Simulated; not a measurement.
# Cu2W in the AlB2 type: Migdal–Eliashberg transition temperature

Aim: the phonon-mediated transition temperature of Cu2W in the AlB2 type at ambient pressure, over a range of μ*. The cell shown first is a relaxed one, from steps not shown here.

Method: DFT PBE, scalar-relativistic, plane waves, PAW; PAW set soft_1.

The structure was built from a prototype and need not be the compound's stable phase.

## 1. The cell after earlier relaxation steps

The structure is hexagonal, space group P6/mmm (No. 191). Conventional cell: a = 4.215 Å, b = 4.215 Å, c = 2.583 Å, α = 90.00°, β = 90.00°, γ = 120.00°. Nearest to W lie 2 W at 2.58 Å and 12 Cu at 2.75 Å. Nearest to Cu lie 5 Cu at 2.43 to 2.58 Å and 6 W at 2.75 Å. Farther neighbours are not listed.

Coordinates:

```cif
data_structure
_symmetry_space_group_name_H-M 'P 1'
_symmetry_Int_Tables_number 1
_cell_length_a 4.2150
_cell_length_b 4.2150
_cell_length_c 2.5831
_cell_angle_alpha 90.000
_cell_angle_beta 90.000
_cell_angle_gamma 120.000
_cell_volume 39.74
loop_
_atom_site_label
_atom_site_type_symbol
_atom_site_fract_x
_atom_site_fract_y
_atom_site_fract_z
_atom_site_occupancy
W1 W 0.00000 0.00000 0.00000 1
Cu2 Cu 0.33333 0.66667 0.50000 1
Cu3 Cu 0.66667 0.33333 0.50000 1
```

## 2. Electron–phonon run: q 3×3×3, k 6×6×9, scattering 12×12×12

The run that gives the couplings also evaluates McMillan's and Allen and Dynes's formulas and, where asked, the Eliashberg equations, over a range of μ*.

input.yaml

```yaml
crystal:
  lattice:
    - [4.214958484, 0.0, 0.0]
    - [-2.107479242, 3.650261123, 0.0]
    - [0.0, 0.0, 2.5830558304]
  atoms:
    - { symbol: W, position: [0.0, 0.0, 0.0] }
    - { symbol: Cu, position: [0.3333333333, 0.6666666667, 0.5] }
    - { symbol: Cu, position: [0.6666666667, 0.3333333333, 0.5] }
kpoints:
  mp_grid: { grid: [6, 6, 9] }
hamiltonian:
  xc: pbe
  pseudopotentials: { kind: paw, paw: { folder: soft_1 } }
scf:
  occupations: { method: methfessel_paxton, width: 0.2 }
output:
  eigenvalues: true
phonons:
  method: dfpt
  qmesh: [3, 3, 3]
  temperatures: { t_max: 1000, t_step: 50 }
  qpath:
    path:
      - [[0.0, 0.0, 0.0], [0.5, 0.0, 0.0], [0.33333333, 0.33333333, 0.0], [0.0, 0.0, 0.0], [0.0, 0.0, 0.5], [0.5, 0.0, 0.5], [0.33333333, 0.33333333, 0.5], [0.0, 0.0, 0.5]]
      - [[0.5, 0.0, 0.5], [0.5, 0.0, 0.0]]
      - [[0.33333333, 0.33333333, 0.5], [0.33333333, 0.33333333, 0.0]]
    npoints: 10
  electrical_resistivity:
    mesh: [12, 12, 12]
    temperatures: [20.0, 50.0, 77.0, 100.0, 150.0, 200.0, 300.0, 400.0, 600.0, 800.0]
  superconductivity: { mesh: [12, 12, 12] }
```

Started as:

```sh
dft run input.yaml --threads 4 --pin off --max-ram 12288MiB --backend cpu --events-out ev --progress --plain --runs-dir out
```

Numbers of over 12 decimals in the logs are rounded to 6 here.

The program printed:

```text
Warning: phonons: the dynamical matrix that this run interpolates holds no multipole term above the dipole-dipole one, and a site of this crystal is no centre of inversion, so its interpolated transverse optical and acoustic branches and sound speeds can stay off near Gamma, and the density of states and the thermodynamics with them. What a run solves at a wave vector of phonons.qpoints, Gamma apart, where the deck admits one, is free of this, and under fd what a larger phonons.supercell samples
Engine: dft, aarch64-unknown-linux-gnu
Pseudopotentials: kind: paw
Pseudopotential: W, paw, valence charge 14, recommended cutoff 420 eV (normal), soft_1/W.paw
Pseudopotential: Cu, paw, valence charge 19, recommended cutoff 420 eV (normal), soft_1/Cu.paw
Functional definition: PBE
  parameter kappa = 0.804
  parameter beta = 0.066725
  exchange = pbe_x(kappa = kappa, mu = beta*pi^2/3)
  correlation = pbe_c(beta = beta)
Crystal: 3 atoms, lattice volume = 39.742 Å³
Basis set: ecut = 420 eV, 783 PW (Γ), exchange–correlation on 60×60×36 points (8 copies of the dense FFT grid, shifted against one another)
Bands: 32, of which v1, the nominal top of the filled ones, is band 26 counted from 1 (25 counted from 0)
Symmetry: 24 space group operations
k-points: 35 of 324
Non-local potential: W, projectors of the file, l = 0: 3, l = 1: 2, l = 2: 2, l = 3: 1
Non-local potential: Cu, projectors of the file, l = 0: 3, l = 1: 2, l = 2: 3, l = 3: 1
PAW form: soft (Blöchl's): semilocal exchange-correlation on the pseudo side does not see the compensation charge
PAW one-centre angular grid: W, 590 points (default); XC on 64 Gauss nodes
PAW one-centre angular grid: Cu, 590 points (default); XC on 64 Gauss nodes
Initial density: superposition of atomic densities (chi_scale 0.1, normalization cell, long waves kept (reshape's long-wave potential 0.00 eV rms))
Initial wavefunctions: pseudopotential atomic-orbital guess
Functional: x = pbe(κ = 0.804, μ = 0.219515), c = pbe(β = 0.066725)
SCF iter   1: F=—  HF=-23637.002138 eV  |F-HF|=—  |Δ(HF+E_count)|=         —  Δρ=2.11e-1  dr2=1.11e1  ethr=3.10e-3  ⟨swp⟩=4.3  Hψ=3560  notcnv=0
preconditioner: auto → none  [metal: Δε(μ)=0.031 eV  Ē_g=7.447 eV  σ=0.200 eV  W_gap=0.13  n_scr=8 (ndim 8)  ℏωp=31.2 eV  f_vac=0.000  D(μ)=2.82/eV (n_scr^D=32)  sad-step TF]
SCF iter   2: F=—  HF=-23635.694795 eV  |F-HF|=—  |Δ(HF+E_count)|=    1.31e0  S|Δr|=    0.00e0  Δρ=8.85e-2  dr2=2.25e0  ethr=3.10e-3  ⟨swp⟩=2.0  Hψ=2022  notcnv=0  defer=15
SCF iter   3: F=—  HF=-23635.273863 eV  |F-HF|=—  |Δ(HF+E_count)|=   4.21e-1  S|Δr|=    0.00e0  Δρ=3.46e-2  dr2=3.01e-1  ethr=3.10e-3  ⟨swp⟩=2.2  Hψ=1681  notcnv=0  defer=15
SCF iter   4: F=—  HF=-23635.218810 eV  |F-HF|=—  |Δ(HF+E_count)|=   5.51e-2  S|Δr|=    0.00e0  Δρ=2.29e-3  dr2=1.31e-3  ethr=5.79e-4  ⟨swp⟩=2.2  Hψ=1611  notcnv=0  defer=13
SCF iter   5: F=—  HF=-23635.221100 eV  |F-HF|=—  |Δ(HF+E_count)|=   2.29e-3  S|Δr|=    0.00e0  Δρ=7.73e-4  dr2=1.10e-4  ethr=2.51e-6  ⟨swp⟩=2.0  Hψ=1762  notcnv=0  defer=12
SCF iter   6: F=—  HF=-23635.221200 eV  |F-HF|=—  |Δ(HF+E_count)|=   9.93e-5  S|Δr|=    0.00e0  Δρ=2.35e-4  dr2=1.28e-5  ethr=2.11e-7  ⟨swp⟩=2.0  Hψ=1931  notcnv=0  defer=12
SCF iter   7: F=—  HF=-23635.221198 eV  |F-HF|=—  |Δ(HF+E_count)|=   1.31e-6  S|Δr|=    0.00e0  Δρ=5.36e-5  dr2=1.15e-6  ethr=2.45e-8  ⟨swp⟩=2.3  Hψ=1845  notcnv=0  defer=12
SCF iter   8: F=—  HF=-23635.221202 eV  |F-HF|=—  |Δ(HF+E_count)|=   3.67e-6  S|Δr|=    0.00e0  Δρ=1.21e-5  dr2=4.29e-8  ethr=2.20e-9  ⟨swp⟩=2.3  Hψ=1517  notcnv=0  defer=12
SCF iter   9: F=—  HF=-23635.221202 eV  |F-HF|=—  |Δ(HF+E_count)|=   8.05e-9  S|Δr|=    0.00e0  Δρ=1.71e-6  dr2=8.86e-10  ethr=8.25e-11  ⟨swp⟩=2.1  Hψ=1536  notcnv=0  defer=12
SCF iter  10: F=-23635.221202 eV  HF=-23635.221202 eV  |F-HF|=1.09e-11  |Δ(HF+E_count)|=  4.73e-11  S|Δr|=    0.00e0  Δρ=1.14e-7  dr2=3.47e-12  ethr=1.00e-12  ⟨swp⟩=5.6  Hψ=5051  notcnv=0
SCF 1 converged in 10 iterations: F = -23635.221202 eV  dr2 = 3.47e-12
  greatest PAW one-centre occupation: 0.999 electrons in one spin orbital (limit 2), on the Cu atom at site 2 (counted from 0), in its partial waves of l = 0
Initial density: read from a saved state, or passed on in memory by an earlier SCF of this step, an earlier step, the calling program or the single point that the run made first
[...]
eigensolver tolerance schedule: the retry pair's looser diagonalisation over-reported the residual by 72388.35 of it (diagonalisation noise at 0.28 of the residual, at the tolerance the schedule requests for it); recorded, not acted on — ethr = c·dr2/N_el stays at c = 1.0e-1
preconditioner: auto → none  [metal: Δε(μ)=0.056 eV  Ē_g=7.879 eV  σ=0.200 eV  W_gap=0.23  n_scr=8 (ndim 8)  ℏωp=31.2 eV  f_vac=0.000  D(μ)=2.30/eV (n_scr^D=26)]
[...]
SCF 2 converged in 3 iterations: F = -23635.221202 eV  dr2 = 5.70e-12
phonons: the bands overlap, so this run is a metal and interpolates without the dipole-dipole term. If the crystal is really an insulator or semiconductor, its LO-TO splitting is missing
NSCF: frozen V_eff on 35 k-points
WARN: eigensolver did not converge (k=16): 1 band(s) unlocked after 20 sweeps at ethr=1.32e-12 eV (storage-precision floor; scheduled 1.00e-12 eV) (lowest unlocked band 31, counted from 0; max residual 6.13e-6 eV among the unlocked bands, 6.13e-6 eV over every band; other slots of this pass that fall short are told together in one closing line; warning suppressed until the next SCF loop or pass starts)
NSCF: frozen V_eff on 65 k-points
DFPT response loops at q = (0, 0, 0) (fractional): preconditioner auto → Kerker (q_TF=auto, 2.853 Å⁻¹) (partly filled bands, converged f_vac=0.000); β = 1.00, the filter's whole step (`scf.mixing.beta` (0.50) is not read by the response loops under this deck's `scf.mixing.preconditioner`; to damp them name `kerker` or `kerker_dos`, under which they read `scf.mixing.beta`, and type it under 1.00, their step now; both keys bind the ground state too); Broyden in place of MSR1
NSCF: frozen V_eff on 234 k-points
DFPT response loops at q = (0, 0, 0.333333) (fractional): mixed as the last ones told, above
NSCF: frozen V_eff on 210 k-points
DFPT response loops at q = (0, 0.333333, 0) (fractional): mixed as the last ones told, above
NSCF: frozen V_eff on 378 k-points
DFPT response loops at q = (0, 0.333333, 0.333333) (fractional): mixed as the last ones told, above
NSCF: frozen V_eff on 210 k-points
DFPT response loops at q = (0.333333, 0.333333, 0) (fractional): mixed as the last ones told, above
NSCF: frozen V_eff on 378 k-points
[...]
200.00      1.9570e1              no      2.4988e1      2.4988e1      8.7351e0        2.1251e1          1.9650e1
    300.00      3.0145e1              no      3.8374e1      3.8374e1      1.3688e1        3.2468e1          3.0253e1
    400.00      4.0229e1              no      5.1044e1      5.1044e1      1.8599e1        4.3174e1          4.0372e1
    600.00      5.9773e1              no      7.5445e1      7.5445e1      2.8430e1        6.3842e1          5.9974e1
    800.00      7.8831e1              no      9.9200e1      9.9200e1      3.8092e1        8.3943e1          7.9036e1
  mean free path at 20 K (of a tensor a third of its trace): 3406 nm by what each carries, 2023 by the Fermi surface alone
  Hall coefficient in a weak field at 20 K (a third of the trace): -2.239e-10 m³/C (how far it moves between the two finest meshes is not known); by each state's relaxation time: -4.650e-10 m³/C; by a constant relaxation time: -3.553e-11 m³/C
  mean free path at 50 K (of a tensor a third of its trace): 88.8 nm by what each carries, 61.3 by the Fermi surface alone
  Hall coefficient in a weak field at 50 K (a third of the trace): -1.713e-10 m³/C (how far it moves between the two finest meshes is not known); by each state's relaxation time: -2.211e-10 m³/C; by a constant relaxation time: -3.798e-11 m³/C
  mean free path at 77 K (of a tensor a third of its trace): 30.9 nm by what each carries, 22.9 by the Fermi surface alone
  Hall coefficient in a weak field at 77 K (a third of the trace): -1.578e-10 m³/C (how far it moves between the two finest meshes is not known); by each state's relaxation time: -1.873e-10 m³/C; by a constant relaxation time: -3.878e-11 m³/C
  mean free path at 100 K (of a tensor a third of its trace): 18.9 nm by what each carries, 14.5 by the Fermi surface alone
  Hall coefficient in a weak field at 100 K (a third of the trace): -1.493e-10 m³/C (how far it moves between the two finest meshes is not known); by each state's relaxation time: -1.725e-10 m³/C; by a constant relaxation time: -3.890e-11 m³/C
  mean free path at 150 K (of a tensor a third of its trace): 10.3 nm by what each carries, 8.20 by the Fermi surface alone
  Hall coefficient in a weak field at 150 K (a third of the trace): -1.387e-10 m³/C (how far it moves between the two finest meshes is not known); by each state's relaxation time: -1.566e-10 m³/C; by a constant relaxation time: -3.806e-11 m³/C
  mean free path at 200 K (of a tensor a third of its trace): 7.23 nm by what each carries, 5.82 by the Fermi surface alone
  Hall coefficient in a weak field at 200 K (a third of the trace): -1.338e-10 m³/C (how far it moves between the two finest meshes is not known); by each state's relaxation time: -1.496e-10 m³/C; by a constant relaxation time: -3.576e-11 m³/C
  mean free path at 300 K (of a tensor a third of its trace): 4.64 nm by what each carries, 3.76 by the Fermi surface alone
  Hall coefficient in a weak field at 300 K (a third of the trace): -1.266e-10 m³/C (how far it moves between the two finest meshes is not known); by each state's relaxation time: -1.405e-10 m³/C; by a constant relaxation time: -2.842e-11 m³/C
  mean free path at 400 K (of a tensor a third of its trace): 3.45 nm by what each carries, 2.80 by the Fermi surface alone
  Hall coefficient in a weak field at 400 K (a third of the trace): -1.189e-10 m³/C (how far it moves between the two finest meshes is not known); by each state's relaxation time: -1.313e-10 m³/C; by a constant relaxation time: -2.082e-11 m³/C
  mean free path at 600 K (of a tensor a third of its trace): 2.28 nm by what each carries, 1.87 by the Fermi surface alone
  Hall coefficient in a weak field at 600 K (a third of the trace): -1.059e-10 m³/C (how far it moves between the two finest meshes is not known); by each state's relaxation time: -1.154e-10 m³/C; by a constant relaxation time: -1.062e-11 m³/C
  mean free path at 800 K (of a tensor a third of its trace): 1.70 nm by what each carries, 1.41 by the Fermi surface alone
  Hall coefficient in a weak field at 800 K (a third of the trace): -9.616e-11 m³/C (how far it moves between the two finest meshes is not known); by each state's relaxation time: -1.029e-10 m³/C; by a constant relaxation time: -5.749e-12 m³/C
  the resistivity times a path that all electrons share, by the Fermi surface of the deck's mesh alone (a third of the trace): 1.081e-15 Ω·m²
  not converged in the mesh (λ; λ_tr; the resistivity at 20 K by 114.00 %; the resistivity at 50 K by 54.47 %; the resistivity at 77 K by 50.06 %; the resistivity at 100 K by 51.84 %; the resistivity at 150 K by 58.40 %; the resistivity at 200 K by 64.26 %; the resistivity at 300 K by 69.43 %; the resistivity at 400 K by 69.34 %; the resistivity at 600 K by 64.60 %; the resistivity at 800 K by 60.78 %): between neigh [...]
  vibrations of 27 cells: unjudged by the run; compare a larger repeat
  the changes of the potential over all sites missed a rigid shift's by 0.00 % (the site terms' by 0.02 %)
  at the force constants' own smearing the fine mesh and the k-points of their solves give squared frequencies that differ by 94.1 % of the larger at the most, at (0, 0, 0)
--- Superconductivity: potentials and phonons of a 3×3×3 supercell ---
           mesh         λ    ħω_log (meV)  μ* declared at (meV)
       12×12×12    0.4919          14.792               17.904
          6×6×6    0.3512          12.677               16.755
          3×3×3    0.7041           6.517               13.627
  λ by the species' shares of the modes' patterns: W 0.2644, Cu 0.2275
  with the Fermi level up to 33.4 meV (the hardest mode) off, states and modes as they are: density of states 1.0082 to 1.9044 /eV of one spin and cell, λ 0.4443 to 0.8340
  transition temperature on the deck's mesh (K), isotropic and anisotropic, restricted to the Fermi surface (FSR) and over the full bandwidth (FBW), and the last with the density of states resolved in a narrower window:
        μ*   McMillan   Allen–Dynes      iso. FSR      iso. FBW    aniso. FSR    aniso. FBW  narrow window
      0.08      2.610         2.673         2.446         2.149         3.355         3.440          3.420
      0.10      1.954         1.997         1.776         1.580         2.684         2.787          2.776
      0.12      1.399         1.427         1.235         1.105         2.124         2.221          2.219
      0.13      1.160         1.182         1.010         0.904         1.883         1.971          1.973
      0.14      0.947         0.964         0.814         0.726         1.666         1.742          1.748
      0.16      0.596         0.606         0.502         0.440         1.298         1.347          1.359
      0.20      0.173         0.175         0.146         0.113         0.788         0.785          0.804
  isotope coefficients −∂ln Tc/∂ln M under μ* = 0.13, the force constants as they are, of the isotropic transitions restricted to the Fermi surface and over the full bandwidth: W 0.248 and 0.210, Cu 0.076 and 0.059
  gaps at the Fermi level over the full bandwidth under μ* = 0.1, 0.697 K: 0.191 to 0.694 meV
  gaps at the Fermi level over the full bandwidth under μ* = 0.13, 0.493 K: 0.112 to 0.499 meV
  gaps at the Fermi level over the full bandwidth under μ* = 0.16, 0.337 K: 0.057 to 0.346 meV
  not converged in the mesh (λ, the transition temperature): between neighbouring meshes, the two finest first, λ moves by 28.61 % and 100.48 % and the anisotropic transition temperature over the full bandwidth at μ* = 0.13 by 86.25 % and 648.90 %; converged means that the two finest part by at most 2.00 % and 5.00 %
  vibrations of 27 cells: unjudged by the run; compare a larger repeat
  the changes of the potential over all sites missed a rigid shift's by 0.00 % (the site terms' by 0.02 %)
  at the force constants' own smearing the fine mesh and the k-points of their solves give squared frequencies that differ by 94.1 % of the larger at the most, at (0, 0, 0)
[key lines of the parts left out:]
SCF converged after 10 iterations
Free energy (F): -23635.221202 eV
Fermi energy:    19.045027 eV
```

Run time: 16 min. Hardware: 4 threads of Arm Neoverse V1, shared host; peak memory 6.6 GiB; 63 min of CPU time.

In the SCF lines HF is the Harris–Foulkes energy and dr2 the Hartree energy of the density residual, in eV; the loop may stop once dr2 is under the threshold and the program's other checks hold. Hψ counts applications of the Hamiltonian.

Numbers from this step:

* volume per atom: 13.25 Å³/atom
* metallic on mesh: yes
* gap on the k-mesh: 0 eV
* zero point energy: 0.09098 eV/cell
* share of imaginary modes in the plain interpolation between solved wavevectors: 0
* highest frequency, solved or plainly interpolated: 267.8 cm⁻¹
* Debye temperature (second moment): 322 K
* resistivity at 300 K: 30.15 μΩ cm, mean of the axes
* coupling constant λ: 0.4919
* density of states at the Fermi level: 1.606 states/eV a spin and cell
* log mean phonon energy ħω_log: 14.79 meV
* transport coupling constant λ_tr: 0.5692, 0.5692, 0.6415 (xx, yy, zz)
* Drude plasma energy: 3.696, 3.696, 6.908 eV (xx, yy, zz)
* resistivity times mean free path: 13.21, 13.21, 6.018 × 10⁻¹⁶ Ω m² (xx, yy, zz)
* second-moment phonon energy ħω₂: 17.90 meV

Transition temperatures:

```
  μ*  McMillan Tc (K)  Allen–Dynes Tc (K)  isotropic Fermi-surface Tc (K)  isotropic full bandwidth Tc (K)  anisotropic Fermi-surface Tc (K)  anisotropic full bandwidth Tc (K)  anisotropic narrow window Tc (K)
0.08             2.61                2.67                            2.45                             2.15                              3.35                               3.44                              3.42
 0.1             1.95                   2                            1.78                             1.58                              2.68                               2.79                              2.78
0.12              1.4                1.43                            1.23                             1.11                              2.12                               2.22                              2.22
0.13             1.16                1.18                            1.01                            0.904                              1.88                               1.97                              1.97
0.14            0.947               0.964                           0.814                            0.726                              1.67                               1.74                              1.75
0.16            0.596               0.606                           0.502                             0.44                               1.3                               1.35                              1.36
 0.2            0.173               0.175                           0.146                            0.113                             0.788                              0.785                             0.804
```

(Part 1 of 2 ends here.)

[Logs are printed without paths, hosts, clocks, repeated set-up lines and the standing remarks that a program may print on its own settings, such as how far it seeks lower states.]

[Hosts, paths, dates, database ids (printed as entryN), source tags and the programs' standing remarks are cut or masked in the printed files.]
